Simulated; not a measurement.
# Simulated STM of 1T-HgI2, 2 layers, AB, part 2 of 3

What would an STM show on 1T-HgI2, 2 layers, AB at several biases?

Plane-wave DFT, LDA, built-in PAW (the session's first sound run).

So far. Step 2 (Relaxing the slab): The lattice constant a goes from 3.708 to 4.202 Å.

### 3. Band densities for the images

This step: plane-wave DFT, LDA, built-in PAW; Tersoff-Hamann images.

In the Tersoff-Hamann model the current follows the density of the states between the Fermi level and the bias, at the tip's place. That density is a faint tail, so the mesh is dense, empty bands are added and converged tightly, and narrow windows give the spectrum.

The cell differs from the one that the last finished run ended in (c 50.242 → 27.041 Å).

The input, input.yaml:

```yaml
crystal:
  lattice:
    - [4.2015628974, 0.0, 0.0]
    - [-2.1007814487, 3.6386602047, 0.0]
    - [0.0, 0.0, 27.0413231381]
  atoms:
    - { symbol: I, position: [0.6666666667, 0.3333333333, 0.3143337313] }
    - { symbol: Hg, position: [0.0, 0.0, 0.3773918587] }
    - { symbol: I, position: [0.3333333333, 0.6666666667, 0.4406552621] }
    - { symbol: I, position: [0.0, 0.0, 0.5593447379] }
    - { symbol: Hg, position: [0.3333333333, 0.6666666667, 0.6226081413] }
    - { symbol: I, position: [0.6666666667, 0.3333333333, 0.6856662687] }
kpoints:
  mp_grid: { grid: [18, 18, 1] }
hamiltonian:
  xc: lda
scf:
  occupations: { method: fermi_dirac, width: 0.05 }
  convergence: { dr2_threshold: 1.0e-09 }
  n_extra_bands: 13
efield:
  axis: 3
  dipole_correction: true
  ramp_position: 0.97
  ramp_width: 0.06
output:
  band_densities:
    - { e_range: [-1.0, 0] }
    - { e_range: [-1.5, 0] }
    - { e_range: [-2.5, 0] }
    - { e_range: [0, 1.0] }
    - { e_range: [0, 1.5] }
    - { e_range: [0, 2.5] }
    - { e_range: [-3.0, -2.8] }
    - { e_range: [-2.8, -2.6] }
    - { e_range: [-2.6, -2.4] }
    - { e_range: [-2.4, -2.2] }
    - { e_range: [-2.2, -2.0] }
    - { e_range: [-2.0, -1.8] }
    - { e_range: [-1.8, -1.6] }
    - { e_range: [-1.6, -1.4] }
    - { e_range: [-1.4, -1.2] }
    - { e_range: [-1.2, -1.0] }
    - { e_range: [-1.0, -0.8] }
    - { e_range: [-0.8, -0.6] }
    - { e_range: [-0.6, -0.4] }
    - { e_range: [-0.4, -0.2] }
    - { e_range: [-0.2, 0.0] }
    - { e_range: [0.0, 0.2] }
    - { e_range: [0.2, 0.4] }
    - { e_range: [0.4, 0.6] }
    - { e_range: [0.6, 0.8] }
    - { e_range: [0.8, 1.0] }
    - { e_range: [1.0, 1.2] }
    - { e_range: [1.2, 1.4] }
    - { e_range: [1.4, 1.6] }
    - { e_range: [1.6, 1.8] }
    - { e_range: [1.8, 2.0] }
    - { e_range: [2.0, 2.2] }
    - { e_range: [2.2, 2.4] }
    - { e_range: [2.4, 2.6] }
    - { e_range: [2.6, 2.8] }
    - { e_range: [2.8, 3.0] }
  band_residual_tolerance: 0.0001
  dos: { projected: true, e_range: [-5, 4] }
  write_potential: true
  write_density: true
  volumetric_format: npy
```

Run with:

```
> dft run input.yaml --threads 2 --pin off --max-ram 3072MiB --backend cpu --events-out ev --progress --plain --runs-dir out
```

Numbers of over 12 decimals in the logs are rounded to 6 here.

What it wrote:

```text
[...]
Crystal: 6 atoms, lattice volume = 413.409 Å³
Basis set: ecut = 420 eV, 7969 PW (Γ)
Bands: 67, of which v1, the nominal top of the filled ones, is band 54 counted from 1 (53 counted from 0)
Symmetry: 6 space group operations
k-points: 37 of 324 (time reversal used)
[...]
SCF iter   1: F=—  HF=-56469.493463 eV  |F-HF|=—  |Δ(HF+E_count)|=         —  Δρ=3.48e-3  dr2=2.24e-2  ethr=1.77e-3  p=0.000 e·Å  D=9.16e-14 V/Å  ΔV_dip=-0.00 eV  dr2_dipole=2.01e-8  V_vac-E_F(+/−)=5.62/5.62 eV  ⟨swp⟩=12.1  Hψ=12885  notcnv=0  defer=64
efield: sawtooth ramp at fractional position 0.9700 (set: `efield.ramp_position`, or a place that a band, a saddle search or an elastic batch's reference lends), width 0.0600; the density the first Hamiltonian is built on has a dipole p = 0.000 e·Å; the dipole correction subtracts the counter field D = 9.16e-14 V/Å, which shifts the + side's vacuum level by -0.00 eV against the − side's; the planar-averaged density in the ramp window peaks in size at 9.5e-6 e/Å³
[...]
SCF iter   2: F=—  HF=-56469.489783 eV  |F-HF|=—  |Δ(HF+E_count)|=   3.68e-3  Δρ=1.66e-3  dr2=5.50e-3  ethr=2.08e-5  p=0.000 e·Å  D=2.84e-5 V/Å  ΔV_dip=-0.00 eV  dr2_dipole=5.89e-8  V_vac-E_F(+/−)=5.58/5.58 eV  ⟨swp⟩=2.1  Hψ=4191  notcnv=0  defer=190
[...]
SCF iter  10: F=-56469.489051 eV  HF=-56469.489051 eV  |F-HF|=8.73e-11  |Δ(HF+E_count)|=   1.35e-9  Δρ=2.41e-7  dr2=3.55e-10  ethr=1.00e-12  p=-0.000 e·Å  D=-3.80e-7 V/Å  ΔV_dip=0.00 eV  dr2_dipole=1.57e-11  V_vac-E_F(+/−)=5.55/5.55 eV  ⟨swp⟩=16.5  Hψ=11144  notcnv=0
SCF 1 converged in 10 iterations: F = -56469.489051 eV  dr2 = 3.55e-10
[...]
SCF converged after 10 iterations
Free energy (F): -56469.489051 eV
[...]
Internal energy: -56469.489046 eV  (E = F + TS)
E sigma→0 (E₀):  -56469.489049 eV
Entropy (-TS):   -0.000005 eV (-0.001 meV/atom)
Fermi energy:    1.102651 eV
Dipole field:    D = 0.000003 V/Å  (p = 0.000008 e·Å, saw-weighted, corrected)
Work function:   Φ+ = 5.5493 eV   Φ− = 5.5494 eV
Levels:          The Fermi level and band energies are counted from a zero that moves with the ramp; work functions are not
[...]
--- Band table (eV; the first three rows and the last of 37) ---
  k-point 0: bands = [... 50 lower, 0.4671, 0.4671, 0.5755, 0.5755, 2.1186, 2.8916, 4.5455, 4.6471, ... 9 higher]
  k-point 1: bands = [... 50 lower, 0.3449, 0.4486, 0.4507, 0.5663, 2.2582, 2.9329, 4.6905, 4.8025, ... 9 higher]
  k-point 2: bands = [... 50 lower, 0.0663, 0.1873, 0.4084, 0.5428, 2.5421, 2.9853, 5.0169, 5.1653, ... 9 higher]
  k-point 36: bands = [... 50 lower, -0.3645, -0.2279, -0.2279, -0.0521, 2.5066, 2.5066, 5.7738, 6.2448, ... 9 higher]
--- Band densities, each state counted as filled ---
  window                                       electrons  max residual (eV)  cut levels
  e_range: [-1, 0]                              3.820988             3.4e-6           0
  e_range: [-1.5, 0]                            7.771605             3.5e-6           0
  e_range: [-2.5, 0]                           13.574074             3.6e-6           0
  e_range: [0, 1]                               0.629630             4.9e-5           0
  e_range: [0, 1.5]                             2.512346             4.9e-5           0
  e_range: [0, 2.5]                             4.000000             4.9e-5           0
  e_range: [-3, -2.8]                           1.098765             2.8e-6           0
  e_range: [-2.8, -2.6]                         1.277778             2.9e-6           0
  e_range: [-2.6, -2.4]                         1.370370             3.2e-6           0
  e_range: [-2.4, -2.2]                         1.654321             3.5e-6           0
  e_range: [-2.2, -2]                           0.925926             2.6e-6           0
  e_range: [-2, -1.8]                           1.074074             1.8e-6           0
  e_range: [-1.8, -1.6]                         0.851852             3.6e-6           0
  e_range: [-1.6, -1.4]                         1.425926             3.1e-6           0
  e_range: [-1.4, -1.2]                         1.919753             3.5e-6           0
  e_range: [-1.2, -1]                           1.160494             3.4e-6           0
  e_range: [-1, -0.8]                           1.777778             3.3e-6           0
  e_range: [-0.8, -0.6]                         1.882716             3.4e-6           0
  e_range: [-0.6, -0.4]                         0.160494             2.3e-6           0
  e_range: [-0.4, -0.2]                         0.000000                  -           0
  e_range: [-0.2, 0]                            0.000000                  -           0
  e_range: [0, 0.2]                             0.000000                  -           0
  e_range: [0.2, 0.4]                           0.000000                  -           0
  e_range: [0.4, 0.6]                           0.129630             1.4e-5           0
  e_range: [0.6, 0.8]                           0.222222             4.9e-5           0
  e_range: [0.8, 1]                             0.277778             2.3e-5           0
  e_range: [1, 1.2]                             0.672840             4.7e-5           0
  e_range: [1.2, 1.4]                           0.740741             2.8e-5           0
  e_range: [1.4, 1.6]                           0.913580             2.9e-5           0
  e_range: [1.6, 1.8]                           0.820988             2.8e-5           0
  e_range: [1.8, 2]                             0.222222             2.2e-5           0
  e_range: [2, 2.2]                             0.000000                  -           0
  e_range: [2.2, 2.4]                           0.000000                  -           0
  e_range: [2.4, 2.6]                           0.000000                  -           0
  e_range: [2.6, 2.8]                           0.000000                  -           0
  e_range: [2.8, 3]                             0.000000                  -           0
```

Elapsed: 2.3 min, on 2 threads of Arm Neoverse N1, shared host; peak memory 1.3 GiB.

Reading the cycles: dr2 is the Hartree energy of the density residual (eV), the measure of convergence; HF is the Harris–Foulkes estimate of the energy, which meets the free energy F at convergence.

This step gave:

| Item | Value |
| --- | --- |
| dipole along the normal | 7.61e-6 e·Å |
| decay constant at -1 V | 1.414 Å⁻¹ |
| decay constant at -1.5 V | 1.451 Å⁻¹ |
| decay constant at -2.5 V | 1.452 Å⁻¹ |
| decay constant at +1 V | 1.380 Å⁻¹ |
| decay constant at +1.5 V | 1.206 Å⁻¹ |
| decay constant at +2.5 V | 1.094 Å⁻¹ |

Tip height over the top atom over a1 and a2. Constant current at the density 6.955e-07 e/Å^3, sample bias +1.5 V.

Ten even steps from '_' (4.951 Å) to '@' (5.042 Å), each cell a mean:
```
@@@@@@@@%%%%##****++====------------====++****##%%%%@@@@@@@@
@@@@@@%%####**++++==----::::::::----====++**####%%%%@@@@@@@@
@@%%%%####**++====--::::::..::::::--====++**####%%%%@@@@@@@@
%%%%##****++==--::::............::----==++**####%%%%%%%%%%%%
####**++++==--::....________....::----==++****####%%%%%%%%%%
****++====--::....__________....::--====++****##############
++++==----::..______________....::--====++******########****
++==----::....______________..::::--====++****************++
==----::::..______________..::::----==++++++**********++++==
==--::::......______......::::----====++++++++++++++++++====
----::::::............::::::----======++++++++++++++++======
--------::::::::::::::------============++++++++++==========
====------------------==================++++++++============
==========================++++++====================++++++==
++++++++++++++++++++++++++++++++++++========++++++++++++++++
************************++++++++++++======++++++++++++******
####################******++++++++++====++++++++++******####
%%%%%%%%%%%%%%%%######****++++++++======++++++******######%%
%%@@@@@@@@%%%%%%######****++++++======++++++******####%%%%%%
@@@@@@@@@@@@%%%%####****++++++========++++++****####%%%%@@@@
@@@@@@@@@@%%%%%%##****++++============++++****####%%%%@@@@@@
@@@@@@@@@@%%%%##****++++======----======++****##%%%%@@@@@@@@
```
Columns: a1 from 0 to 0.967; rows upwards: a2 from 0 to 0.967.

Tip height over the top atom over a1 and a2. Constant current at the density 1.767e-05 e/Å^3, sample bias +1 V.

Ten even steps from '_' (2.74 Å) to '@' (3.12 Å), each cell a mean:
```
@@@@@@@@@@%%%%####****++++++====++++++****##%%%%%%@@@@@@@@@@
@@@@@@@@%%%%####**++++============++++****####%%%%@@@@@@@@@@
@@@@%%%%%%##****++====----------====++****####%%%%@@@@@@@@@@
@@%%%%####**++====--::::::::::::--==++++**####%%%%@@@@@@@@@@
%%%%####**++==--::::..........::--==++++**##%%%%%%@@@@@@@@%%
%%##****++==--::....______....::--==++****##%%%%%%%%%%%%%%%%
##****++==--::..__________....::--==++**####%%%%%%%%%%%%%%##
****++==--::....__________..::--==++++**######%%%%%%%%%%####
**++====--::....______....::--====++****##################**
++++==----::..........::::--====++******################****
++++==----::::::::::::----====++++******############********
++++======----------====++++++******************************
**++++++==========++++++++**********************************
********++++++++********************************************
######**********################****************############
################################**************##############
%%%%%%%%%%%%%%%%%%%%%%%%########************########%%%%%%%%
@@@@@@@@@@@@@@%%%%%%%%%%########**********######%%%%%%%%%%%%
@@@@@@@@@@@@@@@@%%%%%%%%######**********######%%%%%%%%@@@@@@
@@@@@@@@@@@@@@@@%%%%%%######************######%%%%%%@@@@@@@@
@@@@@@@@@@@@@@%%%%%%######**************####%%%%%%@@@@@@@@@@
@@@@@@@@@@@@%%%%%%####******++++++++****####%%%%%%@@@@@@@@@@
```
Columns: a1 from 0 to 0.967; rows upwards: a2 from 0 to 0.967.

Tip height over the top atom over a1 and a2. Constant current at the density 2.185e-06 e/Å^3, sample bias +2.5 V.

Ten even steps from '0' (4.956 Å) to '9' (5.047 Å), each cell a mean:
```
333333334444444444444433333333
333333333333333333333333333333
333333322222222222223333333333
433332221111111112222333344444
433322211100000111223334444444
443322110000000112233444555554
443321100000000122334555566555
443321100000001223445566666655
543221000000112334556677777665
543221100001123445667788877766
543221111112234556778888887766
543321111223345677889999888766
543322222234456778899999988766
543322223344567789999999988765
443332333455677899999999887765
443333334556778899999998877655
433333344566778899999988776654
433333445566778888888887766544
333333445566777888888776665544
333334445566677777777665554443
333334444555666666666555444333
333333444445555555555444443333
```
Columns: a1 from 0 to 0.967; rows upwards: a2 from 0 to 0.967.

Tip height over the top atom over a1 and a2. Constant current at the density 2.841e-04 e/Å^3, sample bias -2.5 V.

Ten even steps from '_' (2.65 Å) to '@' (3.27 Å), each cell a mean:
```
______....::::----====++++++++++++++======----::::....______
__........::::--------==============------::::::........____
........::::::::::::--------------::::::::::::..............
::::::::::::::::::::::::::::::::::::::::::::::::::::::::::::
------::::::........................::::::::----------------
==------::::....______________....::::------================
++====--::::....____________....::----====++++++++**++++++++
++++==----::..____________..::::--====++++******************
**++==----::..__________..::--====++****##################**
**++====--::....____....::--==++++**######%%%%%%%%%%%%####**
**++====--::........::::--==++****####%%%%%%%%@@%%%%%%%%####
**++==--::::......::--====++**####%%%%@@@@@@@@@@@@@@%%%%####
**++==--::::....::--====++**####%%%%@@@@@@@@@@@@@@@@%%%%##**
++====--::::::::----==++**####%%%%@@@@@@@@@@@@@@@@@@%%####**
++==--::::::::::--==++**####%%%%@@@@@@@@@@@@@@@@@@%%%%##****
==--::::::::::--==++++**##%%%%@@@@@@@@@@@@@@@@@@%%%%####**++
--::::....::::--==++**####%%%%@@@@@@@@@@@@@@@@%%%%####**++==
::::......::----==++**####%%%%%%@@@@@@@@@@%%%%%%##****++==--
::........::--====++**####%%%%%%%%%%%%%%%%%%####**++++==--::
..____....::--====++****######%%%%%%%%######****++====--::..
______....::----==++++****############******++++==--::::..__
______....::----====++++**************++++++==----::....____
```
Columns: a1 from 0 to 0.967; rows upwards: a2 from 0 to 0.967.

Density over a1 and a2. Constant height 5 Å over the top atom, sample bias -1.5 V.

Values in units of 1e-7 e/Å³, 12 rows by 16 columns, each cell a mean:
```
3.2 3.4 3.6 3.9 4.2 4.5 4.7 4.8 4.8 4.6 4.4 4.1 3.8 3.5 3.3 3.2
3.5 3.6 3.7 3.9 4.0 4.1 4.2 4.2 4.2 4.1 4.0 3.8 3.7 3.6 3.5 3.5
4.0 4.0 3.9 3.9 3.9 3.9 3.9 3.9 3.9 3.9 4.0 4.0 4.1 4.1 4.1 4.1
4.5 4.3 4.1 3.9 3.8 3.7 3.7 3.8 4.0 4.2 4.4 4.6 4.8 4.8 4.8 4.7
5.0 4.6 4.2 3.9 3.8 3.8 3.9 4.2 4.5 4.9 5.3 5.6 5.8 5.8 5.6 5.4
5.2 4.7 4.2 3.9 3.8 3.9 4.2 4.7 5.2 5.8 6.2 6.5 6.6 6.5 6.2 5.7
5.1 4.5 4.1 3.9 4.0 4.3 4.8 5.4 6.1 6.6 7.1 7.3 7.2 6.9 6.4 5.8
4.8 4.2 3.9 3.9 4.1 4.6 5.2 6.0 6.7 7.2 7.5 7.6 7.3 6.8 6.2 5.5
4.2 3.9 3.7 3.9 4.3 4.9 5.6 6.3 7.0 7.4 7.5 7.3 6.9 6.3 5.6 4.9
3.7 3.5 3.6 3.9 4.4 5.1 5.7 6.4 6.8 7.1 7.0 6.7 6.2 5.5 4.8 4.2
3.3 3.3 3.5 3.9 4.4 5.0 5.6 6.0 6.3 6.3 6.1 5.7 5.2 4.6 4.0 3.6
3.1 3.2 3.5 3.9 4.3 4.8 5.2 5.5 5.6 5.5 5.2 4.8 4.3 3.9 3.5 3.2
```
Columns: a1 from 0 to 0.967; rows upwards: a2 from 0 to 0.967.

Local density of states 4 A over the top atom against energy, zero at the Fermi level of the run, which the smearing sets inside the gap; values in e/(Å³ eV):

| energy (eV) | mean over the cell | over I (atom 6) | over Hg (atom 5) |
| --- | --- | --- | --- |
| -2.90 | 2.0e-6 | 3.7e-6 | 1.3e-6 |
| -2.70 | 3.2e-6 | 6.3e-6 | 1.6e-6 |
| -2.30 | 7.3e-6 | 1.3e-5 | 4.2e-6 |
| -2.10 | 3.6e-6 | 5.7e-6 | 2.3e-6 |
| -1.70 | 5.5e-6 | 8.0e-6 | 3.8e-6 |
| -1.50 | 1.1e-5 | 2.0e-5 | 7.1e-6 |
| -1.30 | 1.3e-5 | 2.7e-5 | 7.5e-6 |
| -0.90 | 1.1e-5 | 1.8e-5 | 7.6e-6 |
| -0.70 | 7.0e-6 | 1.4e-5 | 5.0e-6 |
| -0.50 | 1.6e-8 | 3.6e-10 | 1.3e-9 |
| -0.10 | 0 | 0 | 0 |
| 0.10 | 0 | 0 | 0 |
| 0.50 | 1.3e-6 | 9.7e-7 | 5.8e-7 |
| 0.70 | 2.0e-6 | 1.6e-6 | 1.1e-6 |
| 0.90 | 2.4e-6 | 2.1e-6 | 1.4e-6 |
| 1.30 | 1.1e-5 | 1.1e-5 | 9.9e-6 |
| 1.50 | 1.2e-5 | 1.5e-5 | 1.2e-5 |
| 1.70 | 2.7e-5 | 4.2e-5 | 2.0e-5 |
| 2.10 | 0 | 0 | 0 |
| 2.30 | 0 | 0 | 0 |
| 2.70 | 0 | 0 | 0 |
| 2.90 | 0 | 0 | 0 |

States from -1 to 0 eV. The planar mean of the window's density by height over the top atom:

| height over the top atom (Å) | planar mean of the window's density (e/Å³) |
| --- | --- |
| 1.50 | 0.00379 |
| 1.75 | 0.00195 |
| 2.00 | 9.9e-4 |
| 2.25 | 4.9e-4 |
| 2.50 | 2.4e-4 |
| 2.75 | 1.2e-4 |
| 3.00 | 6.0e-5 |
| 3.25 | 2.9e-5 |
| 3.50 | 1.4e-5 |
| 3.75 | 7.1e-6 |
| 4.00 | 3.5e-6 |
| 4.25 | 1.7e-6 |
| 4.50 | 8.6e-7 |
| 4.75 | 4.2e-7 |
| 5.00 | 2.1e-7 |
| 5.25 | 1.0e-7 |
| 5.50 | 5.1e-8 |
| 5.75 | 2.6e-8 |
| 6.00 | 1.3e-8 |
| 6.25 | 6.4e-9 |
| 6.50 | 3.2e-9 |
| 6.75 | 1.6e-9 |
| 7.00 | 7.9e-10 |

(Continued in part 3 of 3.)

[Logs are printed without paths, hosts, clocks, repeated set-up lines and the standing remarks that a program may print on its own settings, such as how far it seeks lower states.]

[Hosts, paths, dates, database ids (printed as entryN), source tags and the programs' standing remarks are cut or masked in the printed files.]
